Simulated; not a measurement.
# PtSeS monolayer, Janus: modes against uniaxial strain along the armchair direction, normal to a, with the width clamped, part 2 of 2

Aim: how do the optical modes of PtSeS monolayer, Janus shift and split under this strain?

DFT PBEsol, scalar-relativistic, plane waves, PAW; PAW set soft_1.

So far. Step 4 (Tight relaxation): The largest force component left is 0.41 meV/Å, within the tolerances set.

## (5) Zone-centre response at rest

The force constants come from the linear response of the density to a displacement.

The modes at rest are the reference of the series.

Contents of input.yaml:

```yaml
crystal:
  lattice:
    - [3.6159816608, 0.0, 0.0]
    - [-1.8079908304, 3.1315319779, 0.0]
    - [0.0, 0.0, 30.0]
  atoms:
    - { symbol: Pt, position: [0.0, 0.0, 0.3337077717] }
    - { symbol: S, position: [0.3333333333, 0.6666666667, 0.373437512] }
    - { symbol: Se, position: [0.6666666667, 0.3333333333, 0.289521383] }
  periodic: [true, true, false]
kpoints:
  mp_grid: { grid: [9, 9, 1] }
hamiltonian:
  xc: pbesol
  pseudopotentials: { kind: paw, paw: { folder: soft_1 }, xc_functional: pbe }
scf:
  occupations: { method: fixed }
output:
  eigenvalues: true
phonons:
  method: dfpt
```

Command:

```bash
$ dft run input.yaml --threads 4 --pin off --max-ram 16384MiB --backend cpu --events-out ev --progress --plain --runs-dir out
```

Numbers of over 12 decimals in the logs are rounded to 6 here.

The program printed:

```text
[...]
Crystal: 3 atoms, lattice volume = 339.707 Å³
Basis set: ecut = 420 eV, 6569 PW (Γ), exchange–correlation on 50×50×432 points (8 copies of the dense FFT grid, shifted against one another)
Bands: 24, of which v1, the nominal top of the filled ones, is band 20 counted from 1 (19 counted from 0)
Symmetry: 6 space group operations
k-points: 25 of 81 (irreducible under 2 space group operations, time reversal used)
[...]
SCF iter   1: F=—  HF=-18696.724430 eV  |F-HF|=—  |Δ(HF+E_count)|=         —  Δρ=3.77e-2  dr2=5.66e0  ethr=3.10e-3  ⟨swp⟩=6.9  Hψ=3133  notcnv=0  defer=49
[...]
SCF iter  14: F=-18695.600418 eV  HF=-18695.600418 eV  |F-HF|=5.09e-11  |Δ(HF+E_count)|=  2.91e-11  Δρ=1.87e-8  dr2=1.18e-12  ethr=1.00e-12  ⟨swp⟩=23.8  Hψ=6112  notcnv=0
SCF 1 converged in 14 iterations: F = -18695.600418 eV  dr2 = 1.18e-12
[...]
DFPT response loops at Γ: preconditioner auto → none (the input reference at scf.mixing.eps_inf says where Resta's filter doesn't serve); β = 0.50; Broyden in place of MSR1
SCF converged after 14 iterations
Free energy (F): -18695.600418 eV
[...]
Internal energy: -18695.600418 eV  (E = F + TS)
E sigma→0 (E₀):  -18695.600418 eV
Fermi energy:    -5.976649 eV
[...]
--- Band table (eV; the first three rows and the last of 25) ---
  k-point 0: bands = [... 16 lower, -7.1946, -6.5942, -6.1456, -6.1456, -2.8252, -2.8252, -1.1475, -0.4200]
  k-point 1: bands = [... 16 lower, -7.5910, -6.5389, -6.1200, -6.0151, -3.6169, -3.0313, -0.8010, -0.0247]
  k-point 2: bands = [... 16 lower, -8.1471, -6.4730, -6.2973, -6.0805, -4.4619, -3.2740, -0.1580, 0.1590]
  k-point 24: bands = [... 16 lower, -8.2322, -7.6742, -7.2876, -6.1863, -4.3307, -3.6217, 0.4253, 1.0285]
--- Phonons (Γ-DFPT): 6 representative perturbations + reference, on 25 of 81 k-points (Σ response iterations 33) ---
  k mesh reduced under 2 symmetry operations, with k and −k counted as one. Each operation leaves every solved perturbation unchanged. A smaller set is not used because it would not reduce the number of displacements times k-points to solve
  ASR residual: 3.569e-5 → 0.000e0 eV/Å²; symmetrization residual: 1.546e-5 eV/Å²
  ASR residual per site (eV/Å²): 9.36e-6 3.57e-5 1.27e-5
  Γ frequencies (cm⁻¹): 0.00 0.00 0.00 208.86 208.86 224.10 295.20 295.20 319.88
  non-analytic LO–TO correction: not included (Born effective charges unavailable; polar crystals: no LO–TO splitting at Γ)
```

Run time: 49 s. Hardware: 4 threads of Arm Neoverse V2, shared host; peak memory 1.2 GiB.

The column dr2 measures how far the density is from self-consistency, as an energy; F and HF (Harris–Foulkes) agree once it is small.

This step gave:

- sum-rule residual before enforcement: 3.57e-5 eV/Å²
- point group: 3m
- highest optical mode at the zone centre (no LO-TO term): 319.9 cm⁻¹
- lowest optical zone-centre mode: 208.9 cm⁻¹

Without the LO-TO term. Patterns of degenerate modes are one choice out of their space. The modes at Γ (shares of kinetic energy by element, %):

```tsv
mode	frequency (cm⁻¹)	symmetry	Pt %	S %	Se %
1	0.0	acoustic	64	10	26
2	0.0	acoustic	64	10	26
3	0.0	acoustic	64	10	26
4	208.9	E	18	8	73
5	208.9	E	18	8	73
6	224.1	A1	23	2	74
7	295.2	E	18	81	1
8	295.2	E	18	81	1
9	319.9	A1	13	87	0
```

Displacements in mode 5 (208.9 cm⁻¹), the largest set to 1:
```
Pt1 -0.32  0.00  0.00
S2  -0.53  0.00  0.00
Se3  1.00  0.00  0.00
```

Displacements in mode 9 (319.9 cm⁻¹), the largest set to 1:
```
Pt1  0.00  0.00 -0.16
S2   0.00  0.00  1.00
Se3  0.00  0.00 -0.02
```

Before it was imposed, the acoustic sum rule was missed by 3.6e-5 eV/Å². Small misses are needed for a sound result but don't prove that mesh and cutoff are converged. The lowest optical mode is real, 209 cm⁻¹.

## (6) Relaxation of a member: uniaxial strain of +5 % along the armchair direction, normal to a, with the width clamped

The cell takes a uniaxial strain of +5 % along the armchair direction, normal to a, with the width clamped. The cell is held, and the atoms relax in it.

input.yaml, the sections that differ from step 5:

```yaml
crystal:
  lattice:
    - [3.6159816608, 0.0, 0.0]
    - [-1.8079908304, 3.2881085768, 0.0]
    - [0.0, 0.0, 30.0]
  atoms:
    - { symbol: Pt, position: [-0.0004634927, -0.0009269853, 0.3336068112] }
    - { symbol: S, position: [0.32996742, 0.65993484, 0.3721154326] }
    - { symbol: Se, position: [0.6704960727, 0.3409921454, 0.2909444229] }
  periodic: [true, true, false]
output:
  forces: true
  stress: true
  eigenvalues: true
relax:
  adjacent_minimum: "off"
  f_tol: 0.001
  max_steps: 60
# kpoints, hamiltonian, scf: as in step 5
# phonons: removed
```

The program printed:

```text
[...]
--- Relaxed structure (6 steps of the walk, 6 accepted, 0 SCFs on fresh bases) ---
  F+E_penalty+E_count = -18695.53171337 eV   max|allowed force component| = 3.168e-5 eV/Å
  cell:  # Å, volume = 356.6922 Å³
    - [3.6159816608, 0.0, 0.0]
    - [-1.8079908304, 3.2881085768, 0.0]
    - [0.0, 0.0, 30.0]
  atoms:
    - { symbol: Pt, position: [-0.000615667, -0.00123133, 0.333583] }
    - { symbol: S, position: [0.329380, 0.658759, 0.371799] }
    - { symbol: Se, position: [0.671236, 0.342472, 0.291285] }
[key lines of the parts left out:]
SCF converged after 4 iterations
Free energy (F): -18695.531713 eV
Fermi energy:    -5.889201 eV
P = ½ c Tr σ = -2.3898 N/m
```

Elapsed: 30 s, on 4 threads; peak memory 0.75 GiB.

Relaxation path:

```tsv
step	energy less that of the first step (eV)	largest force component (eV/Å)
1	0.0000	0.1253
2	-0.0007	0.1045
3	-0.0013	0.0048
4	-0.0013	0.0048
5	-0.0013	0.0014
6	-0.0013	0.0000
```

The run keeps the 2 symmetry operations that it works with, so distortions that break them were not tested.

The atoms that moved most (Å):

```tsv
atom	dx	dy	dz	length
Se3	0.000	0.005	0.010	0.011
S2	0.000	-0.004	-0.009	0.010
```

The relaxed structure:

```cif
data_structure
_symmetry_space_group_name_H-M 'P 1'
_symmetry_Int_Tables_number 1
_cell_length_a 3.6160
_cell_length_b 3.7524
_cell_length_c 30.0000
_cell_angle_alpha 90.000
_cell_angle_beta 90.000
_cell_angle_gamma 118.805
_cell_volume 356.69
loop_
_atom_site_label
_atom_site_type_symbol
_atom_site_fract_x
_atom_site_fract_y
_atom_site_fract_z
_atom_site_occupancy
Pt1 Pt 0.99938 0.99877 0.33358 1
S2 S 0.32938 0.65876 0.37180 1
Se3 Se 0.67124 0.34247 0.29128 1
```

Numbers from this step:

```
gap on the k-mesh : 1.274 eV
area per atom     : 3.963 Å²
```

The largest force component left is 0.032 meV/Å.

## (7) Zone-centre modes of the member: uniaxial strain of +5 % along the armchair direction, normal to a, with the width clamped

The zone-centre modes follow for uniaxial strain of +5 % along the armchair direction, normal to a, with the width clamped.

input.yaml, the sections that differ from step 6:

```yaml
crystal:
  lattice:
    - [3.6159816608, 0.0, 0.0]
    - [-1.8079908304, 3.2881085768, 0.0]
    - [0.0, 0.0, 30.0]
  atoms:
    - { symbol: Pt, position: [-0.0006156674, -0.0012313349, 0.3335829903] }
    - { symbol: S, position: [0.3293796362, 0.6587592725, 0.3717991143] }
    - { symbol: Se, position: [0.6712360313, 0.3424720625, 0.2912845621] }
  periodic: [true, true, false]
output:
  eigenvalues: true
phonons:
  method: dfpt
# kpoints, hamiltonian, scf: as in step 6
# relax: removed
```

The program printed:

```text
zone centre: on kpoints.mp_grid the ground state, and the responses unless they are solved on pairs of k-points, stand on 25 of the mesh's 81 k-points, reduced under 2 symmetry operations, with k and −k counted as one. Each operation leaves every solved displacement unchanged or reverses it
[...]
Crystal: 3 atoms, lattice volume = 356.692 Å³
Basis set: ecut = 420 eV, 6953 PW (Γ), exchange–correlation on 54×54×432 points (8 copies of the dense FFT grid, shifted against one another)
Bands: 24, of which v1, the nominal top of the filled ones, is band 20 counted from 1 (19 counted from 0)
Symmetry: 2 space group operations
k-points: 25 of 81 (time reversal used)
[...]
SCF iter   1: F=—  HF=-18696.665373 eV  |F-HF|=—  |Δ(HF+E_count)|=         —  Δρ=3.69e-2  dr2=5.83e0  ethr=3.10e-3  ⟨swp⟩=7.2  Hψ=3111  notcnv=0  defer=49
[...]
SCF iter  14: F=-18695.531713 eV  HF=-18695.531713 eV  |F-HF|=1.16e-10  |Δ(HF+E_count)|=  4.40e-10  Δρ=1.40e-7  dr2=9.37e-11  ethr=1.00e-12  ⟨swp⟩=24.1  Hψ=6968  notcnv=0
SCF 1 converged in 14 iterations: F = -18695.531713 eV  dr2 = 9.37e-11
[...]
SCF converged after 14 iterations
Free energy (F): -18695.531713 eV
[...]
Internal energy: -18695.531713 eV  (E = F + TS)
E sigma→0 (E₀):  -18695.531713 eV
Fermi energy:    -5.889202 eV
[...]
--- Band table (eV; the first three rows and the last of 25) ---
  k-point 0: bands = [... 16 lower, -7.0514, -6.6435, -6.3773, -6.1461, -3.0016, -2.9757, -1.2413, -0.5266]
  k-point 1: bands = [... 16 lower, -7.6212, -6.5398, -6.1478, -6.1077, -3.7572, -3.1498, -0.8904, -0.1115]
  k-point 2: bands = [... 16 lower, -8.2089, -6.5404, -6.3669, -6.0781, -4.6155, -3.3460, -0.2547, 0.0051]
  k-point 24: bands = [... 16 lower, -8.1705, -7.7323, -7.3306, -6.1549, -4.3604, -3.6809, 0.0002, 0.9339]
[...]
ASR residual: 6.245e-4 → 0.000e0 eV/Å²; symmetrization residual: 1.654e-5 eV/Å²
  ASR residual per site (eV/Å²): 6.25e-4 6.04e-5 1.55e-4
  Γ frequencies (cm⁻¹): 0.00 0.00 0.00 199.67 207.00 220.56 266.66 286.81 309.83
[...]
```

The job ended after 71 s (4 threads; peak memory 1.2 GiB).

Numbers from this step:

```yaml
sum_rule_residual_before_enforcement: 6.25e-4 eV/Å²
point_group: m
highest_optical_mode_at_the_zone_centre_no_lo_to_term: 309.8 cm⁻¹
lowest_optical_zone_centre_mode: 199.7 cm⁻¹
```

Without the LO-TO term. Patterns of degenerate modes are one choice out of their space. The modes at Γ (shares of kinetic energy by element, %):

```tsv
mode	frequency (cm⁻¹)	symmetry	Pt %	S %	Se %
1	0.0	acoustic	64	10	26
2	0.0	acoustic	64	10	26
3	0.0	acoustic	64	10	26
4	199.7	A'	20	6	74
5	207.0	A''	20	6	74
6	220.6	A'	22	3	74
7	266.7	A'	16	84	0
8	286.8	A''	16	84	0
9	309.8	A'	14	86	0
```

Displacements in mode 4 (199.7 cm⁻¹), the largest set to 1:
```
Pt1  0.00 -0.33 -0.03
S2   0.00 -0.44 -0.03
Se3  0.00  1.00  0.10
```

Displacements in mode 5 (207.0 cm⁻¹), the largest set to 1:
```
Pt1 -0.33  0.00  0.00
S2  -0.44  0.00  0.00
Se3  1.00  0.00  0.00
```

The lowest optical mode is real, 200 cm⁻¹, and the highest lies at 309.8 cm⁻¹.

Between step 5 and this run (strain 5 %) the value for the highest optical mode at the zone centre (no LO-TO term) moves from 320 cm⁻¹ to 310 cm⁻¹ (-3 %).

## (8) A member of the series: uniaxial strain of -3 % along the armchair direction, normal to a, with the width clamped

The cell takes a uniaxial strain of -3 % along the armchair direction, normal to a, with the width clamped. The cell is held, and the atoms relax in it.

input.yaml, the sections that differ from step 7:

```yaml
crystal:
  lattice:
    - [3.6159816608, 0.0, 0.0]
    - [-1.8079908304, 3.0375860185, 0.0]
    - [0.0, 0.0, 30.0]
  atoms:
    - { symbol: Pt, position: [0.0001767974, 0.0003535948, 0.3337655205] }
    - { symbol: S, position: [0.3355938356, 0.6711876711, 0.3741307966] }
    - { symbol: Se, position: [0.664229367, 0.3284587341, 0.2887703496] }
  periodic: [true, true, false]
output:
  forces: true
  stress: true
  eigenvalues: true
relax:
  adjacent_minimum: "off"
  f_tol: 0.001
  max_steps: 60
# kpoints, hamiltonian, scf: as in step 7
# phonons: removed
```

The program printed:

```text
[...]
Crystal: 3 atoms, lattice volume = 329.516 Å³
Basis set: ecut = 420 eV, 6369 PW (Γ), exchange–correlation on 50×48×432 points (8 copies of the dense FFT grid, shifted against one another)
Bands: 24, of which v1, the nominal top of the filled ones, is band 20 counted from 1 (19 counted from 0)
Symmetry: 2 space group operations
[...]
--- Relaxed structure (5 steps of the walk, 5 accepted, 0 SCFs on fresh bases) ---
  F+E_penalty+E_count = -18695.57499439 eV   max|allowed force component| = 6.572e-4 eV/Å
  cell:  # Å, volume = 329.5157 Å³
    - [3.6159816608, 0.0, 0.0]
    - [-1.8079908304, 3.0375860185, 0.0]
    - [0.0, 0.0, 30.0]
  atoms:
    - { symbol: Pt, position: [0.000258583, 0.000517166, 0.333797] }
    - { symbol: S, position: [0.336857, 0.673715, 0.374484] }
    - { symbol: Se, position: [0.662884, 0.325768, 0.288386] }
[key lines of the parts left out:]
SCF converged after 4 iterations
Free energy (F): -18695.574994 eV
Fermi energy:    -5.889127 eV
P = ½ c Tr σ = 1.5527 N/m
```

The job ended after 25 s (4 threads; peak memory 0.7 GiB).

Step by step:

```tsv
step	energy less that of the first step (eV)	largest force component (eV/Å)
1	0.0000	0.1593
2	-0.0019	0.0832
3	-0.0023	0.0121
4	-0.0023	0.0006
5	-0.0023	0.0007
```

The run keeps the 2 symmetry operations that it works with, so distortions that break them were not tested.

The atoms that moved most (Å):

```tsv
atom	dx	dy	dz	length
Se3	0.000	-0.008	-0.012	0.014
S2	0.000	0.008	0.011	0.013
```

The relaxed structure:

```xyz
3
Lattice="3.6160 0.0000 0.0000 -1.8080 3.0376 0.0000 0.0000 0.0000 30.0000" Properties=species:S:1:pos:R:3
Pt    0.0000    0.0016   10.0139
S     0.0000    2.0465   11.2345
Se    1.8080    0.9895    8.6516
```

This step gave:

```
gap on the k-mesh : 1.472 eV
area per atom     : 3.661 Å²
```

The largest force component left is 0.66 meV/Å.

## (9) Zone-centre modes of the member: uniaxial strain of -3 % along the armchair direction, normal to a, with the width clamped

The zone-centre modes follow for uniaxial strain of -3 % along the armchair direction, normal to a, with the width clamped.

input.yaml, the sections that differ from step 8:

```yaml
crystal:
  lattice:
    - [3.6159816608, 0.0, 0.0]
    - [-1.8079908304, 3.0375860185, 0.0]
    - [0.0, 0.0, 30.0]
  atoms:
    - { symbol: Pt, position: [0.000258583, 0.0005171661, 0.3337966636] }
    - { symbol: S, position: [0.3368574518, 0.6737149036, 0.3744841244] }
    - { symbol: Se, position: [0.6628839652, 0.3257679303, 0.2883858787] }
  periodic: [true, true, false]
output:
  eigenvalues: true
phonons:
  method: dfpt
# kpoints, hamiltonian, scf: as in step 8
# relax: removed
```

The program printed:

```text
[...]
Crystal: 3 atoms, lattice volume = 329.516 Å³
Basis set: ecut = 420 eV, 6369 PW (Γ), exchange–correlation on 60×60×432 points (8 copies of the dense FFT grid, shifted against one another)
Bands: 24, of which v1, the nominal top of the filled ones, is band 20 counted from 1 (19 counted from 0)
Symmetry: 2 space group operations
k-points: 25 of 81 (time reversal used)
[...]
k-point 2: bands = [... 16 lower, -8.1138, -6.4832, -6.2600, -6.0436, -4.3760, -3.2300, -0.0887, 0.2558]
  k-point 24: bands = [... 16 lower, -8.2639, -7.6735, -7.2506, -6.1738, -4.3252, -3.5967, 0.5833, 1.0971]
[...]
ASR residual: 1.525e-4 → 0.000e0 eV/Å²; symmetrization residual: 1.151e-5 eV/Å²
  ASR residual per site (eV/Å²): 1.52e-4 7.48e-5 1.22e-5
  Γ frequencies (cm⁻¹): 0.00 0.00 0.00 208.71 211.03 224.75 299.33 307.94 324.72
[...]
[key lines of the parts left out:]
SCF converged after 14 iterations
Free energy (F): -18695.574994 eV
Fermi energy:    -5.889147 eV
```

The job ended after 63 s (4 threads; peak memory 1.3 GiB).

Numbers from this step:

```yaml
sum_rule_residual_before_enforcement: 1.52e-4 eV/Å²
highest_optical_mode_at_the_zone_centre_no_lo_to_term: 324.7 cm⁻¹
lowest_optical_zone_centre_mode: 208.7 cm⁻¹
```

Without the LO-TO term. Patterns of degenerate modes are one choice out of their space. The modes at Γ (shares of kinetic energy by element, %):

```tsv
mode	frequency (cm⁻¹)	symmetry	Pt %	S %	Se %
1	0.0	acoustic	64	10	26
2	0.0	acoustic	64	10	26
3	0.0	acoustic	64	10	26
4	208.7	A''	18	9	73
5	211.0	A'	17	10	73
6	224.8	A'	24	2	74
7	299.3	A''	19	80	1
8	307.9	A'	19	80	1
9	324.7	A'	12	88	0
```

The lowest optical mode is real, 209 cm⁻¹, and the highest lies at 324.7 cm⁻¹.

## (10) All members side by side

The members are set side by side, also those not shown above.

Energies are extrapolated to zero smearing, and E0 is that at rest; the cell is clamped and the atoms are relaxed. State of the crystal along the series:

```tsv
strain (%)	E - E0 (meV/atom)	gap on mesh (eV)
-3	8.474	1.472
-2	3.758	1.514
-1	0.9372	1.517
0	0	1.515
1	0.9317	1.471
2	3.719	1.425
3	8.331	1.376
4	14.74	1.326
5	22.9	1.274
```

Optical modes are counted from below at rest and tracked from member to member by their patterns, and modes that stay within 0.3 cm⁻¹ of each other stand once; labels, where given, are those at rest, then, where named, those of the strained cell; the cell is clamped and the atoms are relaxed. Optical modes along the series:

```tsv
strain (%)	optical mode 1 E to A' single part (cm⁻¹)	optical mode 2 E to A'' single part (cm⁻¹)	optical mode 3 A1 to A' (cm⁻¹)	optical mode 4 E to A' single part (cm⁻¹)	optical mode 5 E to A'' single part (cm⁻¹)	optical mode 6 A1 to A' (cm⁻¹)
-3	211	208.7	224.8	307.9	299.3	324.7
-2	210.6	208.9	224.7	304.1	298.1	323.2
-1	209.9	208.9	224.4	299.8	296.7	321.6
0	208.9	208.9	224.1	295.2	295.2	319.9
1	207.6	208.7	223.6	290.2	293.6	318.1
2	206	208.4	223	284.8	292	316.1
3	204.2	208.1	222.3	279.1	290.3	314.1
4	202	207.6	221.5	273	288.6	312
5	199.7	207	220.6	266.7	286.8	309.8
```

Value and slope at zero strain of a cubic (a lower polynomial where under five rows exist) through the rows within 2 % of rest. Slopes at rest:

```tsv
mode	frequency (cm⁻¹)	shift per percent of strain (cm⁻¹)
optical mode 1 E to A' single part	208.9	-1.15
optical mode 2 E to A'' single part	208.9	-0.1
optical mode 3 A1 to A'	224.1	-0.4
optical mode 4 E to A' single part	295.2	-4.83
optical mode 5 E to A'' single part	295.2	-1.53
optical mode 6 A1 to A'	319.9	-1.77
```

## (11) Results

- members: 9
- highest optical mode at the zone centre (no LO-TO term), at rest: 319.9 cm⁻¹
- optical mode 3 A1 to A', shift per percent: -0.40 cm⁻¹
- optical mode 4 E to A' single part, shift per percent: -4.83 cm⁻¹
- optical mode 5 E to A'' single part, shift per percent: -1.53 cm⁻¹
- optical mode 6 A1 to A', shift per percent: -1.77 cm⁻¹

In words: The strain lowers the symmetry: the level at 295.2 cm⁻¹ splits, into 266.7 and 286.8 cm⁻¹ at +5 %. Within 2 % of rest optical mode 1 E to A' single part, optical mode 2 E to A'' single part and optical mode 3 A1 to A' bend away from a straight line, so a single slope holds only near rest. The fastest shift in the table of slopes is -4.8 cm⁻¹ for each percent (optical mode 4 E to A' single part). The width is clamped, so the contraction across the strain that a free sheet shows is left out. These are harmonic frequencies at zero temperature: anharmonic shifts, linewidths and thermal expansion are left out. Spin-orbit coupling is left out, which can matter for the heavy elements here. The starting cell was built on a prototype and not taken from a measurement. The PAW files were made for PBE; the program adapts parts of them to the functional of the run, but their partial waves stay those of PBE, an approximation that was not tested in this session. Only the zone centre was solved, so an instability at another wavevector cannot show here. In a sheet the LO-TO splitting vanishes at the zone centre, so no such term is missing here.

[Logs are printed without paths, hosts, clocks, repeated set-up lines and the standing remarks that a program may print on its own settings, such as how far it seeks lower states.]

[Hosts, paths, dates, database ids (printed as entryN), source tags and the programs' standing remarks are cut or masked in the printed files.]
